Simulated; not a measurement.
# Ta(100) / 1 layer CaO / Ta(100): current against voltage, part 2 of 2

Wanted: I(V), the biased transmission and the potential profile of Ta(100) / 1 layer CaO / Ta(100).

unnamed code; plane-wave DFT, PBE+D3(BJ), PAW files; relaxation of a short slab with its lowest layers held; PAW set soft_1 (the session's first sound run).

So far. Step 2 (Relaxing the junction's middle): The largest force component on a free atom ends at 0.0054 eV/Å, under the tolerance of 0.03, after 8 steps.

## (3) Under bias

Bulk layers are now laid under and over the relaxed middle, so that the leads repeat exactly. The density is solved on a 6×6 mesh with one point along the slab's normal, since vacuum closes the cell; the transmission takes a finer 16×16 mesh, because tunnelling weighs small parts of the zone. The current is taken at 300 K, and the energy step of 0.036 eV resolves that Fermi function; the density is filled with the wider smearing of 0.1 eV, which the coarser mesh needs. The outer part of each lead acts as a reservoir.

This step: plane-wave DFT, PBE, PAW files; density and current solved under bias between two reservoirs (Landauer), middle relaxed in a short slab, bulk layers laid on; PAW set soft_1.

System of this step: Ta(100) / 1 layer CaO / Ta(100). The cell holds 31 atoms: 29 Ta, 1 O and 1 Ca. Its edges and angles: a = 3.303 Å, b = 3.303 Å, c = 62.680 Å, α = 90.0°, β = 90.0°, γ = 90.0°. It derives from CaO and Ta. Regions: left lead, 15 atoms (15 Ta); barrier, 2 atoms (1 O and 1 Ca); right lead, 14 atoms (14 Ta). Vacuum lies along c.

The input, input.yaml:

```yaml
crystal:
  lattice:
    - [3.30256, 0.0, 0.0]
    - [0.0, 3.30256, 0.0]
    - [0.0, 0.0, 62.6804408188]
  atoms:
    - { symbol: Ta, position: [0.0, 0.0, 0.1116775809] }
    - { symbol: Ta, position: [0.5, 0.5, 0.1380220031] }
    - { symbol: Ta, position: [0.0, 0.0, 0.1643664254] }
    - { symbol: Ta, position: [0.5, 0.5, 0.1907108477] }
    - { symbol: Ta, position: [0.0, 0.0, 0.2170552699] }
    - { symbol: Ta, position: [0.5, 0.5, 0.2433996922] }
    - { symbol: Ta, position: [0.0, 0.0, 0.2697441144] }
    - { symbol: Ta, position: [0.5, 0.5, 0.2960885367] }
    - { symbol: Ta, position: [0.0, 0.0, 0.3224329589] }
    - { symbol: Ta, position: [0.5, 0.5, 0.3487773812] }
    - { symbol: Ta, position: [0.0, 0.0, 0.3751218034] }
    - { symbol: Ta, position: [0.5, 0.5, 0.4014662257] }
    - { symbol: Ta, position: [0.0, 0.0, 0.4278106479] }
    - { symbol: Ta, position: [0.5, 0.5, 0.453964319] }
    - { symbol: Ta, position: [0.0, 0.0, 0.4785438298] }
    - { symbol: O, position: [0.0, 0.0, 0.5130252065] }
    - { symbol: Ca, position: [0.5, 0.5, 0.5130164517] }
    - { symbol: Ta, position: [0.0, 0.0, 0.5474552877] }
    - { symbol: Ta, position: [0.5, 0.5, 0.5721893521] }
    - { symbol: Ta, position: [0.0, 0.0, 0.5985337743] }
    - { symbol: Ta, position: [0.5, 0.5, 0.6248781966] }
    - { symbol: Ta, position: [0.0, 0.0, 0.6512226188] }
    - { symbol: Ta, position: [0.5, 0.5, 0.6775670411] }
    - { symbol: Ta, position: [0.0, 0.0, 0.7039114633] }
    - { symbol: Ta, position: [0.5, 0.5, 0.7302558856] }
    - { symbol: Ta, position: [0.0, 0.0, 0.7566003078] }
    - { symbol: Ta, position: [0.5, 0.5, 0.7829447301] }
    - { symbol: Ta, position: [0.0, 0.0, 0.8092891523] }
    - { symbol: Ta, position: [0.5, 0.5, 0.8356335746] }
    - { symbol: Ta, position: [0.0, 0.0, 0.8619779969] }
    - { symbol: Ta, position: [0.5, 0.5, 0.8883224191] }
kpoints:
  mp_grid: { grid: [6, 6, 1] }
hamiltonian:
  xc: pbe
  pseudopotentials: { kind: paw, paw: { folder: soft_1 } }
scf:
  occupations: { method: fermi_dirac, width: 0.1 }
  max_iter: 80
output:
  current_voltage:
    leads: [[5, 7], [24, 26]]
    bias: [0.25, 0.5, 1.0]
    kmesh: [16, 16]
    de: 0.036
    electrode_ends: [14, 17]
  write_potential: true
  write_density: true
  volumetric_format: npy
  elf: true
```

Run with:

```
dft run input.yaml --threads 4 --pin off --max-ram 15360MiB --backend cpu --events-out ev --progress --plain --runs-dir out
```

Numbers of over 12 decimals in the logs are rounded to 6 here.

Log:

```text
[...]
Crystal: 31 atoms, lattice volume = 683.649 Å³
Basis set: ecut = 420 eV, 13497 PW (Γ)
Bands: 236, of which v1, the nominal top of the filled ones, is band 197 counted from 1 (196 counted from 0)
Symmetry: 8 space group operations
[...]
k-points: 10 of 36
[...]
SCF iter   1: F=—  HF=-290458.622877 eV  |F-HF|=—  |Δ(HF+E_count)|=         —  Δρ=5.43e-2  dr2=7.35e2  ethr=3.10e-3  ⟨swp⟩=9.7  Hψ=10726  notcnv=0  defer=39
[...]
SCF iter  13: F=-290446.139540 eV  HF=-290446.139540 eV  |F-HF|=3.61e-9  |Δ(HF+E_count)|=   2.54e-7  Δρ=1.10e-6  dr2=1.95e-8  ethr=2.54e-11  ⟨swp⟩=20.6  Hψ=10010  notcnv=0
SCF 1 converged in 13 iterations: F = -290446.139540 eV  dr2 = 1.95e-8
[...]
bias +0 V, iteration  1: dr2 4.44e-1 eV, mean Fermi level 13.9229 eV
bias +0 V, iteration  2: dr2 9.37e-3 eV, mean Fermi level 13.9217 eV
bias +0 V, iteration  3: dr2 8.60e-4 eV, mean Fermi level 13.9224 eV
bias +0 V, iteration  4: dr2 3.78e-5 eV, mean Fermi level 13.9225 eV
bias +0 V, iteration  5: dr2 9.40e-6 eV, mean Fermi level 13.9225 eV
bias +0 V, iteration  6: dr2 5.19e-7 eV, mean Fermi level 13.9225 eV
bias +0 V, iteration  7: dr2 2.51e-8 eV, mean Fermi level 13.9225 eV
bias +0.25 V, iteration  1: dr2 2.67e2 eV, mean Fermi level 13.9282 eV
bias +0.25 V, iteration  2: dr2 3.47e1 eV, mean Fermi level 13.9211 eV
bias +0.25 V, iteration  3: dr2 1.91e-1 eV, mean Fermi level 13.9189 eV
bias +0.25 V, iteration  4: dr2 2.79e-3 eV, mean Fermi level 13.9188 eV
bias +0.25 V, iteration  5: dr2 6.80e-5 eV, mean Fermi level 13.9187 eV
bias +0.25 V, iteration  6: dr2 1.19e-5 eV, mean Fermi level 13.9187 eV
bias +0.25 V, iteration  7: dr2 2.27e-6 eV, mean Fermi level 13.9187 eV
bias +0.25 V, iteration  8: dr2 1.72e-7 eV, mean Fermi level 13.9187 eV
bias +0.25 V, iteration  9: dr2 4.22e-8 eV, mean Fermi level 13.9186 eV
bias +0.5 V, iteration  1: dr2 2.61e-1 eV, mean Fermi level 13.9123 eV
bias +0.5 V, iteration  2: dr2 1.93e-2 eV, mean Fermi level 13.9125 eV
bias +0.5 V, iteration  3: dr2 1.15e-3 eV, mean Fermi level 13.9123 eV
bias +0.5 V, iteration  4: dr2 4.59e-5 eV, mean Fermi level 13.9124 eV
bias +0.5 V, iteration  5: dr2 1.48e-5 eV, mean Fermi level 13.9124 eV
bias +0.5 V, iteration  6: dr2 3.17e-6 eV, mean Fermi level 13.9124 eV
bias +0.5 V, iteration  7: dr2 3.86e-7 eV, mean Fermi level 13.9124 eV
bias +0.5 V, iteration  8: dr2 4.48e-8 eV, mean Fermi level 13.9124 eV
bias +1 V, iteration  1: dr2 2.34e0 eV, mean Fermi level 13.8973 eV
bias +1 V, iteration  2: dr2 5.03e-1 eV, mean Fermi level 13.8953 eV
bias +1 V, iteration  3: dr2 5.01e-2 eV, mean Fermi level 13.8952 eV
bias +1 V, iteration  4: dr2 2.86e-2 eV, mean Fermi level 13.8951 eV
bias +1 V, iteration  5: dr2 4.98e-4 eV, mean Fermi level 13.8951 eV
bias +1 V, iteration  6: dr2 9.07e-4 eV, mean Fermi level 13.8951 eV
bias +1 V, iteration  7: dr2 7.28e-5 eV, mean Fermi level 13.8951 eV
bias +1 V, iteration  8: dr2 6.83e-5 eV, mean Fermi level 13.8951 eV
bias +1 V, iteration  9: dr2 4.53e-6 eV, mean Fermi level 13.8951 eV
bias +1 V, iteration 10: dr2 1.66e-6 eV, mean Fermi level 13.8951 eV
bias +1 V, iteration 11: dr2 8.54e-8 eV, mean Fermi level 13.8951 eV
transmission: 206 of 2025 steps passed
transmission: 405 of 2025 steps passed
[...]
transmission: 2025 of 2025 steps passed
[...]
SCF converged after 13 iterations
Free energy (F): -290446.139540 eV
[...]
Internal energy: -290444.834332 eV  (E = F + TS)
E sigma→0 (E₀):  -290445.486936 eV
Entropy (-TS):   -1.305208 eV (-42.103 meV/atom)
Fermi energy:    13.915152 eV
[...]
--- Band table (eV; the first three rows and the last of 10) ---
  k-point 0: bands = [... 193 lower, 14.6494, 14.6604, 14.6749, 14.6776, 14.6776, 14.7315, 14.7531, 14.7615, ... 35 higher]
  k-point 1: bands = [... 193 lower, 14.3269, 14.3326, 14.3718, 14.4429, 14.5080, 14.5575, 14.5664, 14.7134, ... 35 higher]
  k-point 2: bands = [... 193 lower, 14.0119, 14.0887, 14.1248, 14.1516, 14.1577, 14.1734, 14.1772, 14.2461, ... 35 higher]
  k-point 9: bands = [... 193 lower, 13.8715, 13.8715, 14.1373, 14.1373, 14.3746, 14.3746, 14.6207, 14.6207, ... 35 higher]
--- Current–voltage curve ---
  leads      : [5, 7] from 7.00 to 26.82 and [24, 26] from 35.87 to 55.68 Å, reservoirs outside 19.61 and 43.07
  electrodes : end at 30.00 and 34.31 Å
  density    : 362 bands, filled at a thermal energy of 1.000e-1 eV; current at 300 K
  bias (V)   current (A)   every other point   every other energy   edges, levels   drop (V)   electrons moved   misfit (meV)   iterations
        +0      0.0000e0            0.0000e0             0.0000e0        0.0000e0     +0.000            0.00e0           68.4   7
     +0.25     8.7465e-6           9.2487e-6            8.7593e-6       3.3893e-8     +0.210           3.34e-3           71.8   9
      +0.5     1.5665e-5           1.6419e-5            1.5672e-5       5.8130e-8     +0.429           6.18e-3           74.2   8
        +1     1.9671e-5           1.7939e-5            1.9673e-5       6.1162e-8     +0.899           9.90e-3           78.5   11
  At 0 V the conductance is 3.8702e-5 S, 3.5484e14 S/m².
```

Wall time 28 min (4 threads of Arm Neoverse V1, shared host); peak memory 6 GiB.

Reading the cycles: dr2 is the Hartree energy of the density residual (eV), the measure of convergence; HF is the Harris–Foulkes estimate of the energy, which meets the free energy F at convergence.

This run has no spin polarisation although its electron count is odd.

Numbers from this step:

| Quantity | Value |
| --- | --- |
| free energy | -290446.1395 eV |
| energy at zero smearing | -290445.4869 eV |
| Fermi energy | 13.92 eV |
| conductance at 0 V | 3.55e14 S/m² |
| conductance at 0 V per cell | 0.4995 G₀ |
| current at 0.25 V | 8.75e-6 A |
| voltage drop at 0.25 V | 0.2103 V |
| current at 0.5 V | 1.57e-5 A |
| voltage drop at 0.5 V | 0.4295 V |
| current at 1 V | 1.97e-5 A |
| voltage drop at 1 V | 0.8989 V |
| cell area | 10.91 Å² |
| I/V at the lowest positive bias, per cell | 0.4515 G₀ |

Cell area 10.907 Å². The current through one cell, I by bias:

```csv
bias (V),"current through one cell, I (μA)"
0.000,0
0.250,8.75
0.500,15.7
1.000,19.7
```

Curves for up to five of the biases; the window between the two Fermi levels is ±V/2. The transmission per spin, zone mean by energy, zero at the mean Fermi level; read off at these points:

```csv
energy (eV),0 V,0.25 V,0.5 V,1 V
-0.792,-,-,-,0.233
-0.684,-,-,-,0.216
-0.576,-,-,-,0.233
-0.468,-,-,0.346,0.226
-0.324,-,0.465,0.368,0.223
-0.216,0.560,0.511,0.426,0.219
-0.180,0.572,0.508,0.447,0.238
-0.108,0.504,0.481,0.438,0.258
0.000,0.486,0.445,0.379,0.282
0.072,0.504,0.423,0.381,0.306
0.108,0.502,0.439,0.395,0.284
0.216,0.422,0.414,0.386,0.284
0.324,-,0.363,0.340,0.237
0.468,-,-,0.280,0.235
0.576,-,-,-,0.168
0.684,-,-,-,0.159
0.792,-,-,-,0.114
```

Open channels of the leads at 0 V, zone mean against energy, zero at the Fermi level:

```csv
energy (eV),channels left,channels right
-0.288,3.15,3.25
-0.252,3.01,3.01
-0.216,2.90,2.93
-0.180,2.82,2.87
-0.144,2.78,2.78
-0.108,2.71,2.73
-0.072,2.61,2.61
-0.036,2.57,2.57
0.000,2.62,2.56
0.036,2.53,2.59
0.072,2.40,2.46
0.108,2.32,2.34
0.144,2.17,2.23
0.180,2.06,2.07
0.216,2.01,2.01
0.252,2.00,2.00
0.288,1.96,1.95
```

The Hartree potential energy less that at 0 V, planar mean by z:

```csv
z (Å),0.25 V (eV),0.5 V (eV),1 V (eV)
0,-0.00429,-0.0107,-0.0252
2,0.0491,0.0963,0.188
4,0.100,0.199,0.391
6,0.123,0.244,0.481
8,0.121,0.240,0.473
10,0.121,0.240,0.473
12,0.120,0.238,0.470
14,0.118,0.234,0.466
16,0.113,0.225,0.445
18,0.105,0.209,0.425
20,0.107,0.214,0.430
22,0.0911,0.185,0.388
24,0.103,0.206,0.422
26,0.0966,0.197,0.405
28,0.0840,0.171,0.331
30,0.0883,0.178,0.365
32,0.0188,0.0646,0.220
34,-0.0679,-0.112,-0.136
36,-0.0974,-0.197,-0.399
38,-0.106,-0.213,-0.452
40,-0.112,-0.231,-0.486
42,-0.105,-0.217,-0.468
44,-0.115,-0.234,-0.492
46,-0.118,-0.242,-0.508
48,-0.123,-0.250,-0.513
50,-0.127,-0.257,-0.524
52,-0.129,-0.260,-0.528
54,-0.129,-0.260,-0.527
56,-0.129,-0.260,-0.527
58,-0.123,-0.249,-0.500
60,-0.0758,-0.154,-0.310
62,-0.0225,-0.0472,-0.0977
```

Electrostatic potential energy in the ca plane at fractional y = 0.000, with atoms of Ta and O within 0.2 Å of it. With pseudopotentials it is smooth inside the atoms' cores, unlike the true potential.

Ten even steps from '0' (-50 eV) to '9' (16 eV), each cell a mean:
```
20037999620037998510147843478510148998410158
53468999853368999753468987899743479999743479
87789999987789999987789999999887899999987899
99999999999999999999999999999999999999999999
99999999999999999999999999999999999999999999
98899999998899999998899999999998999999998999
75679999875579999865679998999865689999865689
31248999741147999631258964588621258998521368
10037999620026998510037742378400048998300148
```
Columns run along c (16.0 Å, from fractional 0.37 to 0.62 of the cell; values clipped at the 3rd and 97th percentile), rows up along a (3.3 Å). Atoms in or near the plane, at fractional coordinates: Ta at (0.38, 0.00), Ta at (0.43, 0.00), Ta at (0.48, 0.00), O at (0.51, 0.00), Ta at (0.55, 0.00), Ta at (0.60, 0.00).

Valence density in the ca plane at fractional y = 0.000, with atoms of Ta and O within 0.2 Å of it. It is the smooth field of the valence electrons, not physical close to the nuclei.

Ten even steps from '0' (0.1 e/Å³) to '9' (7.5 e/Å³), each cell a mean:
```
45530000145530000155530147510255520000255520
23310000013310000023310012100023200000123200
00000000000000000000000000000000000000000000
00000000000000000000000000000000000000000000
00000000000000000000000000000000000000000000
00000000000000000000000000000000000000000000
11100000001100000011100000000011100000011100
35520000035520000145420024310145410000145410
55540000155541000255530159710255620000355520
```
Columns run along c (16.0 Å, from fractional 0.37 to 0.62 of the cell), rows up along a (3.3 Å). Atoms in or near the plane, at fractional coordinates: Ta at (0.38, 0.00), Ta at (0.43, 0.00), Ta at (0.48, 0.00), O at (0.51, 0.00), Ta at (0.55, 0.00), Ta at (0.60, 0.00).

ELF in the ca plane at fractional y = 0.000, with atoms of Ta and O within 0.2 Å of it. It is the smooth field of the valence electrons, not physical close to the nuclei.

Values, 5 rows by 16 columns, each cell a mean:
```
0.35 0.33 0.59 0.45 0.37 0.54 0.51 0.58 0.69 0.42 0.59 0.35 0.38 0.61 0.36 0.33
0.41 0.45 0.28 0.33 0.50 0.35 0.26 0.28 0.34 0.22 0.33 0.47 0.39 0.27 0.40 0.46
0.49 0.48 0.38 0.44 0.45 0.50 0.38 0.12 0.08 0.34 0.47 0.48 0.46 0.35 0.50 0.47
0.37 0.42 0.37 0.33 0.49 0.37 0.31 0.40 0.51 0.24 0.40 0.44 0.36 0.39 0.36 0.43
0.36 0.31 0.52 0.47 0.31 0.51 0.50 0.58 0.66 0.46 0.52 0.33 0.39 0.51 0.37 0.31
```
Columns run along c (16.0 Å, from fractional 0.39 to 0.64 of the cell), rows up along a (3.3 Å). Atoms in or near the plane, at fractional coordinates: Ta at (0.43, 0.00), Ta at (0.48, 0.00), O at (0.51, 0.00), Ta at (0.55, 0.00), Ta at (0.60, 0.00).

The biased cycles converged, and the potential of a lead differs from one period to the next by at most 79 meV, more than the few hundredths of an eV wanted.

By hand: at 1 V the transmission averages 0.255 per spin between −V/2 and V/2, so I ≈ G0 T V = 7.748×10⁻⁵ S × 0.255 × 1 V = 2.0e-5 A, against 2.0e-5 A from the program's sum.

## (4) Differences of the sweep

This step: plane-wave DFT, PBE, PAW files; density and current solved under bias between two reservoirs (Landauer), differences of the sweep; PAW set soft_1.

dI/dV by differences against bias:

```csv
bias (V),dI/dV by differences (G0 a cell)
0.125,0.452
0.375,0.357
0.750,0.103
```

## (5) Results

* conductance at 0 V: 3.5e14 S/m²
* current density at 0.25 V: 8.02e13 A/m²
* current density at 0.5 V: 1.44e14 A/m²
* current density at 1 V: 1.80e14 A/m²
* voltage drop at 1 V: 0.899 V

What this shows: The junction passes 1.8e14 A/m² at 1 V and has a conductance of 3.5e14 S/m² at 0 V. With 0.50 G0 per surface cell the junction passes 20 % of the leads' 2.6 channels, far from deep tunnelling. 89.9 % of the bias falls between the cuts in the two leads at 1 V, the rest at the reservoirs. I/V changes by a factor of 0.56 from 0.25 to 1 V: the curve is sublinear. The leads' potential fails to repeat by up to 79 meV, more than the few hundredths of an eV wanted. On every other k-point the current differs by up to 8.8 % (at 1 V), a sign, though no proof, that the mesh serves. So thin a layer is no tunnel barrier yet. Spin-orbit coupling is left out, which matters for Ta. The CaO is strained by -2.9 % in plane.

[Logs are printed without paths, hosts, clocks, repeated set-up lines and the standing remarks that a program may print on its own settings, such as how far it seeks lower states.]

[Hosts, paths, dates, database ids (printed as entryN), source tags and the programs' standing remarks are cut or masked in the printed files.]
